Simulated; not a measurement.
# 2H-MoS2 3 layers, 2H (AA'): gap against applied field, fitted and tested on a withheld row

System: 2H-MoS2 3 layers, 2H (AA'), 6 S and 3 Mo in the cell. Cell as run: a = 3.121, b = 3.121, c = 33.177 Å, angles 90.0, 90.0, 120.0°, 9 atoms. From the study “3-layer 2H-MoS2 (2H stacking) in a perpendicular field”.

Method: plane-wave DFT, LDA, built-in PAW; response to a field along the normal, atoms held. Semilocal functionals give gaps that are too small, and excitons are not included. The field series itself is without spin-orbit coupling.

The smaller of the gaps on the path and on the k-mesh, counted as 0 under 0.03 eV.

Computed values, one withheld:

| applied field (V/Å) | gap (eV) |
| --- | --- |
| -0.2 | ? |
| -0.1 | 0.9401 |
| 0 | 0.9560 |
| 0.1 | 0.9401 |
| 0.2 | 0.8948 |
| 0.35 | 0.7834 |

**Question.** Fit the rows given and predict the gap at applied field = -0.2 V/Å.

**Law.** A field shifts band edges to first order where they sit on different layers and to second order through mixing, so the gap is fitted as a parabola in the field. In symbols, E_g = c0 + c1 F + c2 F², with gap in eV.

**Fit.** Least squares on 5 rows gives c0 = 0.954016, c1 = -0.0097314 and c2 = -1.37165.

| applied field (V/Å) | computed | fit | computed − fit |
| --- | --- | --- | --- |
| -0.1 | 0.9401 | 0.94127 | -0.00117 |
| 0 | 0.9560 | 0.95402 | 0.00198 |
| 0.1 | 0.9401 | 0.93933 | 0.00077 |
| 0.2 | 0.8948 | 0.89720 | -0.00240 |
| 0.35 | 0.7834 | 0.78258 | 0.00082 |

The linear term is -0.00973 eV per V/Å and the quadratic one -1.37 eV per (V/Å)².

**Prediction.** At applied field = -0.2 V/Å the law predicts 0.90110 eV. The computed value is 0.8948 eV, 0.00630 below the prediction (0.7 % of it). The row lies beyond the fitted rows, so this is an extrapolation. The miss is 4 times the rms residual of the fit, 0.00157.

So the prediction fails: the law follows the fitted rows but not this one.

Wall times in the study that this comes from, which may hold more runs than are used here (LDA, MoS2, 9 atoms, k-mesh 18×18×1, cutoff 420 eV), all on 4 threads of Arm Neoverse N1, shared host:

| run | runs | wall time |
| --- | --- | --- |
| SCF, bands and DOS | 2 | 1.7 to 1.8 min each |
| SCF and bands | 4 | 76 s to 1.7 min each |

[Hosts, paths, dates, database ids (printed as entryN), source tags and the programs' standing remarks are cut or masked in the printed files.]

[Maps of the electrostatic potential energy from the program leave out the sawtooth potential of an applied field or a dipole correction, so their vacuum need not be flat; planar profiles and work functions include it.]
